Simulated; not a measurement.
**Simulated STM of Fe monolayer on Ru(0001), started antiferromagnetic**

Aim: Tersoff-Hamann images and vacuum spectra of Fe monolayer on Ru(0001), started antiferromagnetic.

Calculated with an electronic-structure code; plane-wave DFT, PBE, built-in PAW, in the first sound run; inputs show where later runs differ.

This is a report of a sequence of runs, with most program output left out.

## 1. Set-up

The cell holds 10 atoms: 8 Ru and 2 Fe. Cell: a = 5.400 Å, b = 2.700 Å, c = 25.431 Å, α = 90.0°, β = 90.0°, γ = 60.0°. Vacuum lies along c.

## 2. Relaxing the slab

The structure is relaxed first, because levels and dipoles at a surface follow the positions of the outer atoms.

The input, input.yaml:

```yaml
crystal:
  lattice:
    - [5.4, 0.0, 0.0]
    - [1.35, 2.3382685902, 0.0]
    - [0.0, 0.0, 25.4305687671]
  atoms:
    - { symbol: Ru, position: [0.0, 0.0, 0.3342434091] }
    - { symbol: Ru, position: [0.5, 0.0, 0.3342434091] }
    - { symbol: Ru, position: [0.33333333, 0.66666667, 0.4183311863] }
    - { symbol: Ru, position: [0.83333333, 0.66666667, 0.4183311863] }
    - { symbol: Ru, position: [0.0, 0.0, 0.5024189635] }
    - { symbol: Ru, position: [0.5, 0.0, 0.5024189635] }
    - { symbol: Ru, position: [0.33333333, 0.66666667, 0.5865067406] }
    - { symbol: Ru, position: [0.83333333, 0.66666667, 0.5865067406] }
    - { symbol: Fe, position: [0.0, 0.0, 0.6657565909], spin: 3.0 }
    - { symbol: Fe, position: [0.5, 0.0, 0.6657565909], spin: -3.0 }
magnetization:
  spin_polarized: true
kpoints:
  mp_grid: { grid: [6, 12, 1] }
hamiltonian:
  xc: pbe
scf:
  occupations: { method: fermi_dirac, width: 0.1 }
  convergence: { dr2_threshold: 1.0e-08 }
efield:
  axis: 3
  dipole_correction: true
  ramp_position: 0.97
  ramp_width: 0.06
relax:
  f_tol: 0.015
  max_steps: 90
  constraints: [{ sites: [0, 1, 2, 3] }]
output:
  write_potential: true
  write_density: true
  volumetric_format: npy
```

On the command line:

```bash
dft run input.yaml --threads 4 --pin off --max-ram 12288MiB --backend cpu --events-out ev --progress --plain --runs-dir out
```

The job ended after 3.5 min (4 threads of Arm Neoverse V2, shared host; peak memory 1.7 GiB).

Relaxation path:

```
step  energy less that of the first step (eV)  largest force component (eV/Å)
   1                                   0.0000                          0.3741
   2                                  -0.0097                          0.0970
   3                                  -0.0128                          0.0399
   4                                  -0.0130                          0.0083
```

The run keeps the 2 symmetry operations that it works with, so distortions that break them were not tested.

The atoms that moved most (Å):

```
atom      dx     dy     dz  length
 Ru7  -0.004  0.002  0.044   0.044
 Ru8  -0.004  0.002  0.044   0.044
Fe10  -0.001  0.001  0.018   0.018
 Fe9  -0.001  0.001  0.018   0.018
 Ru5   0.000  0.000  0.012   0.012
 Ru6   0.000  0.000  0.012   0.012
```

This step gave:

```
energy at zero smearing        : -55986.1308 eV
work function, upper face      : 4.677 eV
work function, lower face      : 5.059 eV
dipole along the normal        : 0.02668 e·Å
step between the vacuum levels : -0.3824 eV
```

Site moment by atom:

```
atom  site moment (μB)
 Ru1              0.05
 Ru2             -0.05
 Ru3              0.04
 Ru4             -0.04
 Ru5              0.06
 Ru6             -0.06
 Ru7              0.01
 Ru8             -0.01
 Fe9              2.54
Fe10             -2.54
```

The relaxation took 4 steps and lowered the energy by 0.013 eV; the largest force on the free atoms ends at 0.0083 eV/Å.

The work function of the upper face is 4.68 eV.

## 3. Band densities for the images

This step: plane-wave DFT, PBE, built-in PAW; Tersoff-Hamann images.

In the Tersoff-Hamann model the current follows the density of the states between the Fermi level and the bias, at the tip's place. That density is a faint tail, so the mesh is dense, empty bands are added and converged tightly, and narrow windows give the spectrum.

The input, input.yaml:

```yaml
crystal:
  lattice:
    - [5.4, 0.0, 0.0]
    - [1.35, 2.3382685902, 0.0]
    - [0.0, 0.0, 25.4305687671]
  atoms:
    - { symbol: Ru, position: [0.0, 0.0, 0.3342434091] }
    - { symbol: Ru, position: [0.5, 0.0, 0.3342434091] }
    - { symbol: Ru, position: [0.33333333, 0.66666667, 0.4183311863] }
    - { symbol: Ru, position: [0.83333333, 0.66666667, 0.4183311863] }
    - { symbol: Ru, position: [1.16559e-05, -1.16559e-05, 0.5028913296] }
    - { symbol: Ru, position: [0.5000116505, -1.16505e-05, 0.5028913288] }
    - { symbol: Ru, position: [0.3324167445, 0.6675832555, 0.5882355172] }
    - { symbol: Ru, position: [0.8324167237, 0.6675832763, 0.5882355147] }
    - { symbol: Fe, position: [-0.0002903159, 0.0002903159, 0.6664748159], spin: 3.0 }
    - { symbol: Fe, position: [0.4997096876, 0.0002903124, 0.6664748197], spin: -3.0 }
magnetization:
  spin_polarized: true
kpoints:
  mp_grid: { grid: [12, 24, 1] }
hamiltonian:
  xc: pbe
scf:
  occupations: { method: fermi_dirac, width: 0.05 }
  convergence: { dr2_threshold: 1.0e-09 }
  n_extra_bands: 22
efield:
  axis: 3
  dipole_correction: true
  ramp_position: 0.97
  ramp_width: 0.06
output:
  band_densities:
    - { e_range: [-0.1, 0] }
    - { e_range: [-0.5, 0] }
    - { e_range: [-1.0, 0] }
    - { e_range: [0, 0.1] }
    - { e_range: [0, 0.5] }
    - { e_range: [0, 1.0] }
    - { e_range: [-2.0, -1.8] }
    - { e_range: [-1.8, -1.6] }
    - { e_range: [-1.6, -1.4] }
    - { e_range: [-1.4, -1.2] }
    - { e_range: [-1.2, -1.0] }
    - { e_range: [-1.0, -0.8] }
    - { e_range: [-0.8, -0.6] }
    - { e_range: [-0.6, -0.4] }
    - { e_range: [-0.4, -0.2] }
    - { e_range: [-0.2, 0.0] }
    - { e_range: [0.0, 0.2] }
    - { e_range: [0.2, 0.4] }
    - { e_range: [0.4, 0.6] }
    - { e_range: [0.6, 0.8] }
    - { e_range: [0.8, 1.0] }
    - { e_range: [1.0, 1.2] }
    - { e_range: [1.2, 1.4] }
    - { e_range: [1.4, 1.6] }
    - { e_range: [1.6, 1.8] }
    - { e_range: [1.8, 2.0] }
  band_residual_tolerance: 0.0001
  dos: { projected: true, e_range: [-5, 4] }
  write_potential: true
  write_density: true
  volumetric_format: npy
```

The job ended after 8 min (4 threads; peak memory 5.2 GiB).

Numbers from this step:

| Quantity | Value |
| --- | --- |
| energy at zero smearing | -55986.1211 eV |
| work function, upper face | 4.683 eV |
| work function, lower face | 5.049 eV |
| dipole along the normal | 0.02556 e·Å |
| decay constant at -0.1 V | 1.123 Å⁻¹ |
| decay constant at -0.5 V | 1.141 Å⁻¹ |
| decay constant at -1 V | 1.189 Å⁻¹ |
| decay constant at +0.1 V | 1.058 Å⁻¹ |
| decay constant at +0.5 V | 1.070 Å⁻¹ |
| decay constant at +1 V | 1.045 Å⁻¹ |
| step between the vacuum levels | -0.3664 eV |

Tip height over the top atom over a1 and a2. Constant current at the density 9.220e-05 e/Å^3, sample bias +0.1 V.

Ten even steps from '0' (2.993 Å) to '9' (3.007 Å):
```
25788753222578875322
35789865323578986532
35799976433579997643
45789997544578999754
55689997655568999765
55679998755567999875
55568998765556899876
55557898775555789877
54445777775444577777
54334567775433456777
54322356665432235666
54222235555422223555
54321123455432112345
55320002345532000234
55421000235542100023
45532000124553200012
35542100023554210002
35654200013565420001
25665320012566532001
25777532112577753211
```
Columns: a1 from 0 to 0.95; rows upwards: a2 from 0 to 0.95.

Tip height over the top atom over a1 and a2. Constant current at the density 6.800e-04 e/Å^3, sample bias +1 V.

Ten even steps from '_' (2.987 Å) to '@' (3.014 Å):
```
@@@@%%++--::::==##@@@@@@%%++--::::==##@@
@@@@%%++--::::==**%%@@@@%%++--::::==**%%
@@@@%%**==::::==**%%@@@@%%**==::::==**%%
%%%%##++==::::--++##%%%%##++==::::--++##
##%%##++==::::--++####%%##++==::::--++##
####**++--::::--==**####**++--::::--==**
****++==--::::--==++****++==--::::--==++
++++==--::::::--==++++++==--::::::--==++
++==--::::::::--==++++==--::::::::--==++
++==::......::--==++++==::......::--==++
++==::..__..::==++++++==::..__..::==++++
++==::..____::==++**++==::..____::==++**
**==::______::==**##**==::______::==**##
##++::..____::==**####++::..____::==**##
##**--..____::==##%%##**--..____::==##%%
%%##==..____::==##%%%%##==..____::==##%%
@@%%++::____::==##@@@@%%++::____::==##@@
@@%%**--..__::==##@@@@%%**--..__::==##@@
@@@@##==::..::==##@@@@@@##==::..::==##@@
@@@@##++::..::==##@@@@@@##++::..::==##@@
```
Columns: a1 from 0 to 0.95; rows upwards: a2 from 0 to 0.95.

Tip height over the top atom over a1 and a2. Constant current at the density 3.442e-04 e/Å^3, sample bias -0.5 V, tip polarisation 0.4 along the up spin.

Values in Å, 12 rows by 16 columns, each cell a mean:
```
3.05 3.05 3.04 3.03 3.01 2.98 2.96 2.94 2.93 2.94 2.95 2.97 3.00 3.02 3.04 3.05
3.05 3.05 3.04 3.03 3.01 2.99 2.97 2.95 2.94 2.94 2.95 2.97 3.00 3.02 3.03 3.04
3.04 3.04 3.04 3.03 3.01 2.99 2.97 2.95 2.94 2.94 2.95 2.97 3.00 3.01 3.03 3.04
3.04 3.04 3.03 3.02 3.01 2.99 2.98 2.96 2.95 2.95 2.96 2.98 3.00 3.01 3.02 3.03
3.03 3.03 3.03 3.02 3.01 2.99 2.98 2.96 2.96 2.96 2.97 2.98 3.00 3.01 3.02 3.03
3.03 3.03 3.03 3.02 3.00 2.99 2.97 2.96 2.96 2.96 2.97 2.99 3.00 3.02 3.02 3.03
3.03 3.03 3.02 3.01 3.00 2.98 2.97 2.96 2.96 2.96 2.98 2.99 3.01 3.02 3.03 3.03
3.04 3.03 3.02 3.01 3.00 2.98 2.96 2.96 2.95 2.96 2.98 2.99 3.01 3.03 3.03 3.04
3.04 3.03 3.02 3.01 2.99 2.98 2.96 2.95 2.95 2.96 2.97 2.99 3.02 3.03 3.04 3.04
3.04 3.04 3.03 3.01 2.99 2.97 2.96 2.94 2.94 2.95 2.97 2.99 3.02 3.03 3.04 3.05
3.05 3.04 3.03 3.02 3.00 2.98 2.95 2.94 2.93 2.94 2.96 2.99 3.01 3.03 3.04 3.05
3.05 3.05 3.04 3.02 3.00 2.98 2.96 2.94 2.93 2.94 2.96 2.98 3.01 3.03 3.04 3.05
```
Columns: a1 from 0 to 0.95; rows upwards: a2 from 0 to 0.95.

Tip height over the top atom over a1 and a2. Constant current at the density 1.842e-05 e/Å^3, sample bias -1 V, tip polarisation 0.4 along the up spin.

Ten even steps from '_' (4.452 Å) to '@' (4.541 Å):
```
@@@@@@%%**++--::..______..::--++**%%@@@@
@@@@@@%%**++--::..______..::--++**%%@@@@
@@@@@@%%**++--::..______..::--++**%%@@@@
@@@@@@%%**++==::..______..::--++**%%%%@@
@@@@%%%%**++==::..______..::--++**##%%@@
@@@@%%##**++==::..______..::--++**##%%@@
@@@@%%##**++==::..______..::--++**##%%@@
@@@@%%##**++==::..______..::--++**##%%@@
@@@@%%##**++--::..____....::==++**##%%@@
@@@@%%##**++--::..____....::==++**%%%%@@
@@@@%%##**++--::..____....--==++**%%%%@@
@@@@%%##**++--::..____....--==++##%%%%@@
@@@@%%##**++--::..____....--==++##%%@@@@
@@@@%%##**++--::..______..--==++##%%@@@@
@@@@%%##**==--::..______..--==++##%%@@@@
@@@@%%##**++--::..______..::==++##%%@@@@
@@@@%%##**++--::..______..::==++##%%@@@@
@@@@%%##**++--::..______..::==++##%%@@@@
@@@@%%##**++--::..______..::==++##%%@@@@
@@@@@@##**++--::..______..::--++##%%@@@@
```
Columns: a1 from 0 to 0.95; rows upwards: a2 from 0 to 0.95.

Density over a1 and a2. Constant height 4.5 Å over the top atom, sample bias -0.5 V.

Ten even steps from '_' (1.15 × 1e-5 e/Å³) to '@' (1.15 × 1e-5 e/Å³):
```
______------------________------------__
______----******--________----******--__
______--********----______--********----
______--**@@@@****--______--**@@@@****--
______--**@@@@@@**--______--**@@@@@@**--
____------@@@@@@**--____------@@@@@@**--
____------**@@@@**--____------**@@@@**--
____------**@@@@**--____------**@@@@**--
____--------**@@**--____--------**@@**--
____--****--******--____--****--******--
____--******--****--____--******--****--
____--******--****--____--******--****--
____--**@@****------____--**@@****------
____--**@@****------____--**@@****------
____--**@@@@**------____--**@@@@**------
____--********----______--********----__
____----********--______----********--__
____----******----______----******----__
______----****----________----****----__
______------------________------------__
```
Columns: a1 from 0 to 0.95; rows upwards: a2 from 0 to 0.95.

Table of local density of states 4 A over the top atom by energy, zero at the Fermi level; values in e/(Å³ eV):

```
energy (eV)  mean over the cell  over the first top atom  over the second top atom  over Fe (atom 9)  over Ru (atom 7)
      -1.90              7.1e-6                   6.9e-6                    6.9e-6            6.9e-6            7.2e-6
      -1.70              8.5e-6                   8.3e-6                    8.3e-6            8.3e-6            8.6e-6
      -1.50              1.7e-5                   1.7e-5                    1.7e-5            1.7e-5            1.7e-5
      -1.30              1.4e-5                   1.3e-5                    1.3e-5            1.3e-5            1.4e-5
      -1.10              1.4e-5                   1.4e-5                    1.4e-5            1.4e-5            1.4e-5
      -0.90              3.7e-5                   3.7e-5                    3.7e-5            3.7e-5            3.7e-5
      -0.70              5.1e-5                   5.1e-5                    5.1e-5            5.1e-5            5.1e-5
      -0.50              8.2e-5                   8.3e-5                    8.3e-5            8.3e-5            8.2e-5
      -0.30              6.5e-5                   6.5e-5                    6.5e-5            6.5e-5            6.6e-5
      -0.10              7.0e-5                   7.0e-5                    7.0e-5            7.0e-5            7.1e-5
      -0.05              7.9e-5                   7.9e-5                    7.9e-5            7.9e-5            8.0e-5
       0.05              1.2e-4                   1.2e-4                    1.2e-4            1.2e-4            1.2e-4
       0.10              9.8e-5                   9.8e-5                    9.8e-5            9.8e-5            9.9e-5
       0.30              3.0e-5                   3.0e-5                    3.0e-5            3.0e-5            3.1e-5
       0.50              5.6e-5                   5.6e-5                    5.6e-5            5.6e-5            5.7e-5
       0.70              1.1e-4                   1.1e-4                    1.1e-4            1.1e-4            1.0e-4
       0.90              1.5e-4                   1.5e-4                    1.5e-4            1.5e-4            1.5e-4
       1.10              1.6e-4                   1.6e-4                    1.6e-4            1.6e-4            1.6e-4
       1.30              1.2e-4                   1.2e-4                    1.2e-4            1.2e-4            1.2e-4
       1.50              9.0e-5                   9.3e-5                    9.3e-5            9.3e-5            8.9e-5
       1.70              1.7e-4                   1.7e-4                    1.7e-4            1.7e-4            1.7e-4
       1.90              1.5e-4                   1.5e-4                    1.5e-4            1.5e-4            1.5e-4
```

Spin polarisation of the vacuum states at 4 A against energy, zero at the Fermi level:

```
energy (eV)  mean over the cell  over the first top atom  over the second top atom  over Fe (atom 9)  over Ru (atom 7)
      -1.90             -2.3e-7                    0.139                    -0.139             0.139           -0.0652
      -1.70              9.2e-7                    0.180                    -0.180             0.180           -0.0647
      -1.50              1.0e-7                    0.122                    -0.122             0.122           -0.0376
      -1.30              2.3e-7                    0.288                    -0.288             0.288            -0.120
      -1.10              2.0e-7                    0.298                    -0.298             0.298           -0.0361
      -0.90             -3.9e-8                    0.462                    -0.462             0.462            -0.291
      -0.70              1.3e-7                    0.455                    -0.455             0.455            -0.144
      -0.50             -5.0e-7                    0.358                    -0.358             0.358            -0.163
      -0.30             -7.0e-7                    0.203                    -0.203             0.203           -0.0458
      -0.10             -9.1e-7                    0.171                    -0.171             0.171          -0.00919
      -0.05             -7.6e-7                    0.146                    -0.146             0.146           -0.0168
       0.05              9.9e-7                   0.0482                   -0.0482            0.0482          -0.00898
       0.10              8.9e-7                   0.0687                   -0.0687            0.0687           0.00653
       0.30             -1.1e-6                    0.111                    -0.111             0.111          -0.00694
       0.50             -6.9e-7                    0.110                    -0.110             0.110          -0.00663
       0.70              1.6e-6                   -0.268                     0.268            -0.268             0.217
       0.90             -1.5e-6                   -0.299                     0.299            -0.299            0.0941
       1.10             -7.6e-7                   -0.304                     0.304            -0.304             0.125
       1.30             -1.8e-7                   -0.250                     0.250            -0.250             0.164
       1.50             -6.2e-7                   -0.116                     0.116            -0.116            0.0947
       1.70              4.6e-7                  -0.0479                    0.0479           -0.0479          -0.00767
       1.90              1.1e-7                 -0.00131                   0.00131          -0.00131           0.00472
```

States from -1 to 0 eV. Planar mean of the window's density against height over the top atom:

```
height over the top atom (Å)  planar mean of the window's density (e/Å³)
                        1.50                                      0.0164
                        1.75                                      0.0100
                        2.00                                     0.00595
                        2.25                                     0.00346
                        2.50                                     0.00199
                        2.75                                     0.00113
                        3.00                                      6.4e-4
                        3.25                                      3.6e-4
                        3.50                                      2.0e-4
                        3.75                                      1.1e-4
                        4.00                                      6.1e-5
                        4.25                                      3.4e-5
                        4.50                                      1.8e-5
                        4.75                                      1.0e-5
                        5.00                                      5.5e-6
                        5.25                                      3.0e-6
                        5.50                                      1.6e-6
                        5.75                                      8.9e-7
                        6.00                                      4.8e-7
                        6.25                                      2.6e-7
                        6.50                                      1.4e-7
                        6.75                                      7.9e-8
```

Projected DOS per atom over height of the atomic layer and energy from the Fermi level. Layers: Ru2 Ru2 Ru2 Ru2 Fe2 from below.

Ten even steps from '_' (0.15 states/eV) to '@' (2.76 states/eV), each cell a mean:
```
__________
__________
__________
__________
__________
::------::
==**##****
++====++%%
++----::++
==--::::++
==::::--++
++::----++
++------==
**--==++++
@@++++++##
**==++==@@
++++**++##
::::----++
++==++====
------==..
--==--++..
==++--**::
```
Columns: height of the atomic layer (Å) from 8.5 to 16.9; rows upwards: energy from the Fermi level (eV) from -4.97 to 3.92.

Site moment by atom:

```
atom  site moment (μB)
 Ru1              0.07
 Ru2             -0.07
 Ru3              0.05
 Ru4             -0.05
 Ru5              0.07
 Ru6             -0.07
 Ru7              0.02
 Ru8             -0.02
 Fe9              2.55
Fe10             -2.55
```

Spin density in the ca plane at fractional y = 0.000, with atoms of Ru and Fe within 0.2 Å of it.

Ten even steps from '0' (-4.5 e/Å³) to '9' (4.7 e/Å³), each cell a mean:
```
44444444444444444444444578654444444444444444
44444444444444444444444555544444444444444444
44444444444444444444444444444444444444444444
44444444444444444444444444444444444444444444
44444444444444444444444444444444444444444444
44444444444444444444444433444444444444444444
44444444444444444444444300344444444444444444
44444444444444444444444421344444444444444444
44444444444444444444444444444444444444444444
44444444444444444444444444444444444444444444
44444444444444444444444444444444444444444444
44444444444444444444444455544444444444444444
44444444444444444444444566554444444444444444
44444444444444444444444589654444444444444444
```
Columns run along c (16.0 Å, from fractional 0.31 to 0.94 of the cell), rows up along a (5.4 Å). Atoms in or near the plane, at fractional coordinates: Ru at (0.33, 0.00), Ru at (0.33, 0.50), Ru at (0.50, 0.00), Ru at (0.50, 0.50), Fe at (0.67, 0.00), Fe at (0.67, 0.50).

(Continued in part 2 of 3.)

[Logs are printed without paths, hosts, clocks, repeated set-up lines and the standing remarks that a program may print on its own settings, such as how far it seeks lower states.]

[Hosts, paths, dates, database ids (printed as entryN), source tags and the programs' standing remarks are cut or masked in the printed files.]
